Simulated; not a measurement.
# Photoemission of Si(111) with OH on 25 % of the top atoms and H on the rest, oxygen in 3 back bonds, part 2 of 4

Aim: core-level components, unfolded bands and work function of Si(111) with OH on 25 % of the top atoms and H on the rest, oxygen in 3 back bonds.

DFT, PBE, plane-wave PAW, scalar-relativistic; PAW set soft_1 (the session's first sound run).

So far, gap on the k-mesh (eV): step 2 (relaxing the atoms) 1.18.

### 3. Bands by layer

This is the main run. States are solved along the surface zone's path and weighed by where they lie along the normal, since photoemission sees the top layers. The cell holds 4 small cells, so the bands are unfolded.

input.yaml reads:

```yaml
crystal:
  lattice:
    - [7.6791796437, 0.0, 0.0]
    - [3.8395898218, 6.6503646517, 0.0]
    - [0.0, 0.0, 25.5337769138]
  atoms:
    - { symbol: H, position: [0.1108539049, 0.0004383528, 0.7274223249] }
    - { symbol: O, position: [-0.0017069618, 0.0039982613, 0.7093372354] }
    - { symbol: H, position: [0.4563586247, 0.0012372154, 0.6650080987] }
    - { symbol: H, position: [0.0037760495, 0.5300351698, 0.6653313942] }
    - { symbol: H, position: [0.5381082809, 0.4596730066, 0.665078189] }
    - { symbol: Si, position: [0.0038191778, -0.0023624065, 0.6456018994] }
    - { symbol: O, position: [1.0361652197, 0.1693833837, 0.6174965781] }
    - { symbol: O, position: [0.7933848596, 1.0273503429, 0.62309914] }
    - { symbol: O, position: [0.1781527465, 0.7889842124, 0.6198984775] }
    - { symbol: Si, position: [0.4468901778, 0.0021114424, 0.6060529716] }
    - { symbol: Si, position: [0.0054391452, 0.5458006642, 0.6066371143] }
    - { symbol: Si, position: [0.5508957536, 0.4429152454, 0.6063777164] }
    - { symbol: Si, position: [0.8670005489, 0.3551116428, 0.578134192] }
    - { symbol: Si, position: [0.334212912, 0.3311378451, 0.5757280927] }
    - { symbol: Si, position: [0.7784121187, 0.8651128802, 0.5803344597] }
    - { symbol: Si, position: [0.3589960472, 0.7729518688, 0.5784427736] }
    - { symbol: Si, position: [0.8460567289, 0.3303249167, 0.4858433935] }
    - { symbol: Si, position: [0.3333934865, 0.3330014937, 0.4840736921] }
    - { symbol: Si, position: [0.8243997371, 0.8474861083, 0.487241426] }
    - { symbol: Si, position: [0.329537483, 0.8232267109, 0.4861477817] }
    - { symbol: Si, position: [0.1751512901, 0.1574506119, 0.4539557664] }
    - { symbol: Si, position: [0.6671654857, 0.1749675214, 0.4539925723] }
    - { symbol: Si, position: [0.1572925315, 0.6669567454, 0.4540107862] }
    - { symbol: Si, position: [0.6669466942, 0.6679093156, 0.4559474723] }
    - { symbol: Si, position: [0.166666667, 0.166666667, 0.36202059] }
    - { symbol: Si, position: [0.666666667, 0.166666667, 0.36202059] }
    - { symbol: Si, position: [0.166666667, 0.666666667, 0.36202059] }
    - { symbol: Si, position: [0.666666667, 0.666666667, 0.36202059] }
    - { symbol: Si, position: [0.0, 0.0, 0.331325837] }
    - { symbol: Si, position: [0.5, 0.0, 0.331325837] }
    - { symbol: Si, position: [0.0, 0.5, 0.331325837] }
    - { symbol: Si, position: [0.5, 0.5, 0.331325837] }
    - { symbol: H, position: [0.0, 0.0, 0.274146673] }
    - { symbol: H, position: [0.5, 0.0, 0.274146673] }
    - { symbol: H, position: [0.0, 0.5, 0.274146673] }
    - { symbol: H, position: [0.5, 0.5, 0.274146673] }
kpoints:
  mp_grid: { grid: [3, 3, 1] }
scf:
  occupations: { method: fermi_dirac, width: 0.02 }
  n_extra_bands: 38
hamiltonian:
  xc: pbe
  pseudopotentials: { kind: paw, paw: { folder: soft_1 } }
output:
  forces: true
  write_potential: true
  volumetric_format: []
  dos:
    projected:
      site_lists:
        adsorbate: [1, 0, 6, 7, 8, 2, 3, 4]
        layer_1: [5, 9, 10, 11]
        layer_2: [12, 13, 14, 15]
        layer_3: [16, 17, 18, 19]
        middle: [20, 21, 22, 23]
        other_layers: [24, 25, 26, 27, 28, 29, 30, 31, 32, 33, 34, 35]
    de: 0.05
    e_range: [-30, 12]
    method: { smearing: { sigma: 0.12, scheme: gaussian } }
  eigenstates:
    kpoints:
      - [0.33333333, -0.33333333, 0.0]
      - [0.25, -0.375, 0.0]
      - [0.16666667, -0.41666667, 0.0]
      - [0.08333333, -0.45833333, 0.0]
      - [0.0, 0.5, 0.0]
      - [-0.08333333, 0.45833333, 0.0]
      # [... 29 more points ...]
      - [0.25, 0.5, 0.0]
      - [0.29166667, -0.41666667, 0.0]
    e_range: [-8.0, 6.0]
    unfold:
      supercell_matrix: [[2, 0, 0], [0, 2, 0], [0, 0, 1]]
      layers:
        axis: 3
        edges: [0.117491, 0.380882, 0.385428, 0.611966, 0.612066, 0.884075]
efield:
  axis: 3
  dipole_correction: true
```

Run with:

```sh
> dft run input.yaml --threads 4 --pin off --max-ram 11264MiB --backend cpu --events-out ev --progress --plain --runs-dir out
```

Numbers of over 12 decimals in the logs are rounded to 6 here.

What it wrote:

```text
[...]
Crystal: 36 atoms, lattice volume = 1303.993 Å³
Basis set: ecut = 420 eV, 25435 PW (Γ), exchange–correlation on 108×108×360 points (8 copies of the dense FFT grid, shifted against one another)
Bands: 102, of which v1, the nominal top of the filled ones, is band 64 counted from 1 (63 counted from 0)
Symmetry: 1 space group operations
[...]
k-points: 5 of 9 (time reversal used)
[...]
SCF iter   1: F=—  HF=-17668.205163 eV  |F-HF|=—  |Δ(HF+E_count)|=         —  Δρ=5.49e-2  dr2=3.64e1  ethr=3.10e-3  p=0.000 e·Å  D=2.45e-7 V/Å  ΔV_dip=-0.00 eV  dr2_dipole=4.56e-2  V_vac-E_F(+/−)=6.40/6.40 eV  ⟨swp⟩=8.2  Hψ=2994  notcnv=0  defer=87
[...]
SCF iter  11: F=-17657.783358 eV  HF=-17657.783358 eV  |F-HF|=7.52e-8  |Δ(HF+E_count)|=   4.46e-7  Δρ=2.27e-6  dr2=7.63e-8  ethr=7.81e-11  p=0.047 e·Å  D=6.58e-3 V/Å  ΔV_dip=-0.17 eV  dr2_dipole=3.24e-10  V_vac-E_F(+/−)=4.02/4.19 eV  ⟨swp⟩=25.6  Hψ=6190  notcnv=0
SCF 1 converged in 11 iterations: F = -17657.783358 eV  dr2 = 7.63e-8
[...]
NSCF: frozen V_eff on 37 k-points
efield: sawtooth ramp at fractional position 0.9508 (kept from the solve that this one continues, or follows in the run), width 0.1000; the density the first Hamiltonian is built on has a dipole p = 0.047 e·Å; the dipole correction subtracts the counter field D = 6.58e-3 V/Å, which shifts the + side's vacuum level by -0.17 eV against the − side's; the planar-averaged density in the ramp window peaks in size at 1.7e-6 e/Å³
[...]
SCF converged after 11 iterations
Free energy (F): -17657.783358 eV
[...]
Internal energy: -17657.783358 eV  (E = F + TS)
E sigma→0 (E₀):  -17657.783358 eV
Fermi energy:    0.188525 eV
Dipole field:    D = 0.006574 V/Å  (p = 0.047372 e·Å, saw-weighted, corrected)
Work function:   Φ+ = 4.0221 eV   Φ− = 4.1899 eV
[...]
--- Forces (eV/Å), atoms counted from 1 ---
  atom   1  H     -0.01591905     0.00230183    -0.01053938
  atom   2  O      0.01716335    -0.00001900     0.01515010
  atom   3  H     -0.00111876     0.00074942     0.00211773
  atom   4  H     -0.00033651    -0.00012899     0.00026364
  atom   5  H      0.00020733    -0.00061304     0.00050548
  atom   6  Si    -0.00331229    -0.00004972    -0.00390523
  atom   7  O      0.00461381    -0.00232271     0.00151173
  atom   8  O      0.00064098    -0.00074857    -0.00165209
  atom   9  O     -0.00500756    -0.00263709     0.00252980
  atom  10  Si     0.00113377    -0.00182206    -0.00254366
  atom  11  Si    -0.00042947     0.00068022    -0.00026931
  atom  12  Si    -0.00037014    -0.00011619    -0.00070952
  atom  13  Si    -0.00139320     0.00215698    -0.00421253
  atom  14  Si     0.00072614     0.00091046     0.00145465
  atom  15  Si    -0.00019679     0.00039816    -0.00184580
  atom  16  Si     0.00411317     0.00156042    -0.00025693
  atom  17  Si    -0.00029133     0.00071489     0.00044968
  atom  18  Si    -0.00039982     0.00002695     0.00002939
  atom  19  Si     0.00053362    -0.00099146     0.00043441
  atom  20  Si     0.00020356     0.00042902     0.00032129
  atom  21  Si     0.00003263     0.00000100    -0.00001870
  atom  22  Si     0.00032593     0.00036090     0.00049182
  atom  23  Si     0.00006291    -0.00005891    -0.00007657
  atom  24  Si    -0.00003475    -0.00053019     0.00005502
  atom  25  Si     0.03213995    -0.14360446    -0.17126022
  atom  26  Si     0.09649754     0.07080266    -0.16151105
  atom  27  Si    -0.15373372     0.04441839    -0.15853255
  atom  28  Si     0.02480344     0.02848429     0.17505257
  atom  29  Si     0.00116783     0.00225275     0.80698937
  atom  30  Si    -0.05463272     0.03735927     0.85427260
  atom  31  Si     0.06411725     0.02996801     0.86242855
  atom  32  Si    -0.01144944    -0.06986378     0.88803333
  atom  33  H     -0.00006701    -0.00106025    -0.77709113
  atom  34  H      0.03822722    -0.01804960    -0.77410232
  atom  35  H     -0.03900224    -0.02615718    -0.77330391
  atom  36  H      0.00101038     0.04519822    -0.77032497
  max |Σ_I F_I| component: 6.47e-5 eV/Å
--- Band table (eV; the first three rows and the last of 5) ---
  k-point 0: bands = [... 60 lower, -0.8827, -0.8629, -0.4141, -0.4086, 0.7743, 0.9676, 0.9828, 1.0634, ... 34 higher]
  k-point 1: bands = [... 60 lower, -1.3801, -1.3182, -1.1119, -0.7733, 1.0101, 1.3664, 1.6107, 1.7730, ... 34 higher]
  k-point 2: bands = [... 60 lower, -1.3908, -1.3112, -1.1098, -0.7769, 1.0185, 1.3694, 1.6202, 1.7935, ... 34 higher]
  k-point 4: bands = [... 60 lower, -1.6908, -1.3565, -1.3272, -1.1786, 1.6927, 1.8357, 2.0205, 2.2268, ... 34 higher]
```

It took 6.9 min on 4 threads of Intel Xeon at 2.50GHz (Skylake/Cascade Lake), shared host; peak memory 5.1 GiB.

Numbers from this step:

| Property | Result |
| --- | --- |
| Fermi energy | 0.1885 eV |
| zero of energy | valence-band maximum |
| share of occupied states in no projected shell | 0.0124 of the occupied states in the window |

A(k,E), total over k along the path and E. Zero: valence-band maximum.

Ten even steps from '0' (0.05 eV⁻¹) to '9' (4.47 eV⁻¹), each cell a mean:
```
543334456897667653232122346555
444433333346566543445422442244
221111110012431134334566542222
000000000000100001334344311000
000000000000000000001111000000
000000000000000000000000000000
000000000014652000000000000000
000000001367776432100011000000
111122346789899755443211111121
111222356675346765544444321111
111222454541113443454444442211
333346545410001344235566554333
345676444100000134332222344543
555653443333333333432222234555
776555443222222234355556667777
666543432222222223433333344566
322323322222332223343343332223
111133222221111222232111111111
112332222222122222224211111111
234333222222322222222321112222
443222322211111222222234444444
001221001122221110012322221100
```
Columns: k along the path (Å⁻¹) from 0 to 2.58; rows upwards: E (eV) from -7.10 to 3.10.

A(k,E), top over k along the path and E. Zero: valence-band maximum.

Values in eV⁻¹, 12 rows by 16 columns, each cell a mean:
```
0.26 0.21 0.19 0.20 0.23 0.29 0.33 0.31 0.24 0.19 0.17 0.14 0.13 0.16 0.21 0.26
0.07 0.08 0.08 0.07 0.07 0.09 0.12 0.11 0.09 0.10 0.11 0.15 0.16 0.12 0.09 0.07
0.01 0.01 0.01 0.01 0.01 0.02 0.04 0.03 0.02 0.01 0.02 0.03 0.04 0.03 0.01 0.01
0.01 0.01 0.01 0.01 0.01 0.03 0.05 0.04 0.03 0.02 0.02 0.02 0.02 0.02 0.01 0.01
0.13 0.13 0.14 0.17 0.23 0.27 0.28 0.27 0.24 0.19 0.16 0.14 0.11 0.12 0.14 0.13
0.16 0.15 0.16 0.18 0.17 0.21 0.22 0.22 0.20 0.17 0.17 0.18 0.19 0.18 0.16 0.16
0.19 0.26 0.24 0.20 0.20 0.14 0.13 0.14 0.17 0.23 0.19 0.16 0.15 0.17 0.22 0.19
0.61 0.48 0.47 0.54 0.52 0.49 0.45 0.46 0.49 0.49 0.50 0.52 0.53 0.54 0.55 0.64
0.70 0.80 0.78 0.69 0.67 0.69 0.71 0.69 0.66 0.68 0.70 0.73 0.78 0.74 0.73 0.68
0.39 0.36 0.42 0.46 0.44 0.42 0.42 0.43 0.45 0.46 0.46 0.44 0.41 0.41 0.41 0.41
0.38 0.40 0.41 0.41 0.41 0.39 0.38 0.38 0.40 0.45 0.43 0.40 0.38 0.40 0.37 0.37
0.17 0.19 0.18 0.19 0.23 0.28 0.30 0.30 0.27 0.23 0.18 0.15 0.15 0.16 0.17 0.16
```
Columns: k along the path (Å⁻¹) from 0 to 2.58; rows upwards: E (eV) from -7.10 to 3.10.

A(k,E), middle over k along the path and E. Zero: valence-band maximum.

Values in eV⁻¹, 12 rows by 16 columns, each cell a mean:
```
1.36 1.26 1.14 1.25 1.60 2.03 1.78 1.86 1.40 0.98 1.06 0.77 0.73 1.18 1.29 1.33
0.59 0.46 0.40 0.33 0.26 0.36 0.93 0.67 0.58 0.99 0.99 1.17 1.32 1.12 0.63 0.62
0.04 0.04 0.04 0.04 0.05 0.09 0.19 0.14 0.09 0.10 0.36 0.63 0.63 0.17 0.05 0.04
0.04 0.04 0.04 0.05 0.07 0.37 0.96 0.74 0.27 0.09 0.08 0.10 0.11 0.07 0.04 0.04
0.43 0.45 0.54 0.65 1.19 1.94 2.28 2.18 1.47 1.06 0.85 0.64 0.53 0.46 0.46 0.44
0.60 0.65 0.71 1.21 1.44 1.49 0.87 1.12 1.60 1.39 1.31 1.17 1.20 1.06 0.67 0.60
0.98 1.19 1.47 1.29 1.22 0.48 0.22 0.26 0.83 1.05 1.03 1.29 1.35 1.31 1.23 1.00
1.12 1.05 0.95 0.90 0.82 0.56 0.50 0.51 0.62 0.79 0.68 0.61 0.60 0.85 0.99 1.11
1.11 1.07 0.85 0.92 0.54 0.44 0.43 0.43 0.45 0.79 0.74 0.71 0.81 0.77 1.05 1.13
0.43 0.33 0.71 0.53 0.32 0.26 0.25 0.25 0.28 0.41 0.74 0.41 0.25 0.28 0.32 0.43
0.63 0.93 0.62 0.46 0.44 0.43 0.44 0.44 0.45 0.49 0.52 0.75 0.42 0.44 0.56 0.58
0.66 0.49 0.61 0.50 0.46 0.45 0.44 0.45 0.45 0.46 0.54 0.67 0.93 0.93 0.75 0.70
```
Columns: k along the path (Å⁻¹) from 0 to 2.58; rows upwards: E (eV) from -7.10 to 3.10.

A(k,E), bottom over k along the path and E. Zero: valence-band maximum.

Ten even steps from '_' (0.01 eV⁻¹) to '@' (1.68 eV⁻¹), each cell a mean:
```
----::::::::--==++##%%==----++++==::..::..........====------
::::::::::..........--++++++++============--::::====....::::
______________________..--::____::------==++****==--....____
____________________________________..::::::::--::__________
__________________________________________......____________
____________________________________________________________
____________________..++%%**--..____________________________
__________________--**######**==--..________________________
__________....::++**####++**%%**======--....________________
__________..::==++++++--..::==**++==========----::..________
______......--++--==::______..----::--==----======--..______
::::::..--****::==--__________::----....--============::::::
::::--==##++--====______________--==::::........::======::::
====++##==::==++..::::::::::::::..--++::............==++====
@@@@%%++++**--....______________....::++************####@@@@
--------::....______________________......::::::::::::------
..__________..__________....________....______..__________..
________..::............____........::::____________________
______..::....................::::......::..________________
____::::::::::....::::::::::::::..........--..______________
====::....::::........________........::::..--==============
______::::..____________________________..::::........______
```
Columns: k along the path (Å⁻¹) from 0 to 2.58; rows upwards: E (eV) from -7.10 to 3.10.

Peaks of A(k,E) at the labelled points: for each region the eleven nearest the zero at most, each over 6 % of that point's highest, less those above the energy where the solved bands run out; weight and spread sum the levels within three half widths or 0.3 eV, so near peaks share levels. Peaks of the spectral function, the first 40 of 127 rows:

```csv
point,weight on,E (eV),A (1/eV),weight near the peak,rms spread of levels (eV)
K,total,-2.9,3.906,1.254,0.098
K,total,-2.32,3.077,1,0.127
K,total,-1.86,1.53,0.435,0.094
K,total,-1.36,1.463,0.407,0.049
K,total,-0.92,1.491,0.519,0.077
K,total,-0.78,1.185,0.519,0.077
K,total,2.24,2.944,1.097,0.111
K,total,2.42,1.799,1.428,0.191
K,total,2.68,3.049,1.731,0.161
K,total,2.82,3.413,1.675,0.125
K,total,2.96,2.66,1.353,0.105
K,top,-3.46,1.127,0.444,0.13
K,top,-3.14,0.614,0.31,0.165
K,top,-2.9,0.659,0.257,0.115
K,top,-2.58,0.279,0.069,0.081
K,top,-1.86,0.238,0.062,0.078
K,top,-1.34,0.275,0.093,0.067
K,top,-0.92,0.369,0.115,0.073
K,top,2.24,0.2,0.074,0.118
K,top,2.7,0.466,0.239,0.147
K,top,2.8,0.445,0.222,0.119
K,middle,-2.9,2.232,0.732,0.096
K,middle,-2.32,2.016,0.639,0.12
K,middle,-2.1,0.652,0.775,0.21
K,middle,-1.86,1.085,0.307,0.091
K,middle,-1.36,1.098,0.295,0.043
K,middle,-0.92,1.017,0.374,0.078
K,middle,-0.78,0.899,0.374,0.078
K,middle,2.24,2.292,0.827,0.105
K,middle,2.42,1.218,1.015,0.19
K,middle,2.66,1.864,0.908,0.148
K,middle,2.8,1.867,0.965,0.13
K,bottom,-3.76,2.971,1.095,0.147
K,bottom,-3.46,1.619,1.179,0.185
K,bottom,-3.26,0.893,0.486,0.106
K,bottom,-2.9,0.997,0.261,0.062
K,bottom,-2.32,0.907,0.263,0.102
K,bottom,-1.88,0.203,0.063,0.104
K,bottom,2.24,0.425,0.183,0.126
K,bottom,2.44,0.402,0.246,0.182
```

The DOS has structure finer than the step of the table below, so its rows give means over 1 eV, whole bins alone (the curve runs from -23.4 to 5.22 eV). Peaks (eV: height): total -3.5: 23.6, -2.4: 24.1, -1.3: 18.8, 4.4: 30.1; Si 3p -2.4: 20.4, -1.6: 13.8, -1.3: 16.4, 4.4: 15.1; Si 3s -10.6: 6.64, -9.6: 6.87, -9.1: 10.7, -8.4: 5.84; O 2p -7.5: 3.00, -5.8: 6.13, -4.4: 7.56, -3.5: 5.89; H 1s -5.9: 1.25, -3.8: 3.63, -2.5: 1.53, 3.8: 1.84.

DOS against E, zero at the valence-band maximum; means over each step; values in states/eV/cell:

```
E (eV)   total    Si 3p   Si 3s     O 2p     H 1s     O 2s
   -22   0.969   0.0567   0.199   0.0276   0.0483    0.625
   -21    2.89    0.324   0.253   0.0701    0.194     2.02
   -20    4.14    0.704   0.183   0.0442   0.0110     3.17
   -19       0        0       0        0        0        0
   -18       0        0       0        0        0        0
   -17       0        0       0        0        0        0
   -16       0        0       0        0        0        0
   -15       0        0       0        0        0        0
   -14       0        0       0        0        0        0
   -13       0        0       0        0        0        0
   -12  0.0744  0.00348  0.0645  0.00394  0.00154   5.4e-5
   -11    3.90    0.550    2.70    0.482    0.106   0.0146
   -10    8.14     1.62    4.96     1.14    0.281   0.0668
    -9    9.57     2.21    5.44     1.32    0.462   0.0585
    -8    7.50     2.00    3.40     1.44    0.533   0.0590
    -7    8.49     3.11    3.21     1.41    0.581   0.0815
    -6    11.5     4.43    3.29     2.71    0.765    0.166
    -5    8.23     2.92    1.33     3.00    0.730    0.131
    -4    16.9     8.07    1.17     5.63     1.73   0.0658
    -3    14.8     10.5   0.911     1.78     1.35   0.0275
    -2    16.1     14.1   0.740    0.509    0.554   0.0304
    -1    12.8     10.9   0.357    0.734    0.425   0.0541
     0    1.98     1.84  0.0237   0.0570  0.00527  0.00340
     1    1.77     1.02   0.426   0.0134   0.0370   0.0164
     2    9.92     5.53    2.31    0.165    0.348   0.0983
     3    17.2     9.69    2.99    0.161    0.796    0.122
     4    22.8     12.3    2.48    0.231     1.44    0.182
```

Simulated valence spectra by photon energy, shown to 13 eV, since a deeper line would dwarf them at some energies; the 100 % can be that line's tail at the edge; this run's widths, added to any smearing of the DOS itself: Gaussian 0.15 eV, Lorentzian 0.2 eV. Table of intensity by binding energy, zero at the valence-band maximum; values in % of the maximum within 13 eV:

```
binding energy (eV)  21.2 eV  40.8 eV  1486.7 eV  5414.7 eV  5950 eV
                 -1    0.598    0.527      0.631      0.361    0.352
                  0     2.24     1.97       3.39       1.33     1.27
                  1     22.9     19.4       24.9       10.7     10.3
                  2     17.0     13.5       27.4       13.2     12.7
                  3     37.4     28.0       27.5       15.2     14.8
                  4     80.4     76.5       29.0       17.7     17.3
                  5     54.2     52.4       31.7       24.1     23.9
                  6     46.1     45.4       54.8       48.1     47.9
                  7     21.5     19.8       42.7       40.1     40.0
                  8     25.2     23.5       41.3       39.2     39.1
                  9     28.2     26.9       87.7       87.3     87.3
                 10     22.8     22.9       66.9       66.1     66.0
                 11     7.16     8.02       32.2       32.3     32.2
                 12        -    0.829       2.57       2.49     2.49
```

Maxima picked by a test of local sharpness, so broad peaks and shoulders can be missing; peaks within 0.45 eV of a curve's cut are left out. Valence peaks, by row, the first 40 of 69 rows:

| photon energy (eV) | binding energy (eV) | height (% of the maximum within 13 eV) | main shell | its share (%) |
| --- | --- | --- | --- | --- |
| 21.2 | 10.6 | 20.12 | O 2p | 70.83 |
| 21.2 | 9.553 | 28.12 | O 2p | 66.13 |
| 21.2 | 9.103 | 29.86 | O 2p | 61.76 |
| 21.2 | 8.603 | 28.85 | O 2p | 70.63 |
| 21.2 | 7.453 | 41.14 | O 2p | 77.52 |
| 21.2 | 6.603 | 29.15 | O 2p | 56.15 |
| 21.2 | 5.753 | 74.45 | O 2p | 81.74 |
| 21.2 | 5.053 | 54.54 | O 2p | 77.48 |
| 21.2 | 4.353 | 100 | O 2p | 84.03 |
| 21.2 | 3.553 | 94.79 | O 2p | 68.71 |
| 21.2 | 2.503 | 30.6 | H 1s | 39.68 |
| 21.2 | 1.253 | 22.01 | O 2p | 45.01 |
| 21.2 | 0.9529 | 23.28 | O 2p | 52.75 |
| 40.8 | 21.5 | 17.73 | O 2s | 76.22 |
| 40.8 | 20.65 | 19.82 | O 2s | 83.28 |
| 40.8 | 20.05 | 34.04 | O 2s | 91.25 |
| 40.8 | 10.6 | 21.06 | O 2p | 75.27 |
| 40.8 | 9.553 | 28.62 | O 2p | 72.1 |
| 40.8 | 9.103 | 28.35 | O 2p | 72.18 |
| 40.8 | 8.603 | 27.46 | O 2p | 82.33 |
| 40.8 | 7.453 | 41.24 | O 2p | 85.79 |
| 40.8 | 6.653 | 25.26 | O 2p | 74.09 |
| 40.8 | 5.753 | 75.01 | O 2p | 90.01 |
| 40.8 | 4.353 | 100 | O 2p | 93.22 |
| 40.8 | 3.603 | 81.74 | O 2p | 88.84 |
| 40.8 | 2.503 | 20.91 | O 2p | 62.66 |
| 40.8 | 0.9529 | 20.03 | O 2p | 68 |
| 1487 | 21.5 | 92.7 | O 2s | 85.34 |
| 1487 | 20.65 | 99.9 | O 2s | 96.74 |
| 1487 | 20.05 | 189.9 | O 2s | 95.77 |
| 1487 | 11.1 | 36.69 | Si 3s | 96 |
| 1487 | 10.55 | 61.28 | Si 3s | 93.48 |
| 1487 | 9.553 | 84.66 | Si 3s | 91.88 |
| 1487 | 9.103 | 100 | Si 3s | 92.51 |
| 1487 | 8.353 | 59.79 | Si 3s | 90.53 |
| 1487 | 7.703 | 51.18 | Si 3s | 84.78 |
| 1487 | 7.253 | 51.39 | Si 3s | 84.39 |
| 1487 | 6.503 | 62.03 | Si 3s | 83.04 |
| 1487 | 5.853 | 63.16 | Si 3s | 70.37 |
| 1487 | 4.353 | 35.97 | Si 3s | 50.39 |

(Continued in part 3 of 4.)

[Logs are printed without paths, hosts, clocks, repeated set-up lines and the standing remarks that a program may print on its own settings, such as how far it seeks lower states.]

[Hosts, paths, dates, database ids (printed as entryN), source tags and the programs' standing remarks are cut or masked in the printed files.]

[Maps of the electrostatic potential energy from the program leave out the sawtooth potential of an applied field or a dipole correction, so their vacuum need not be flat; work functions include it.]
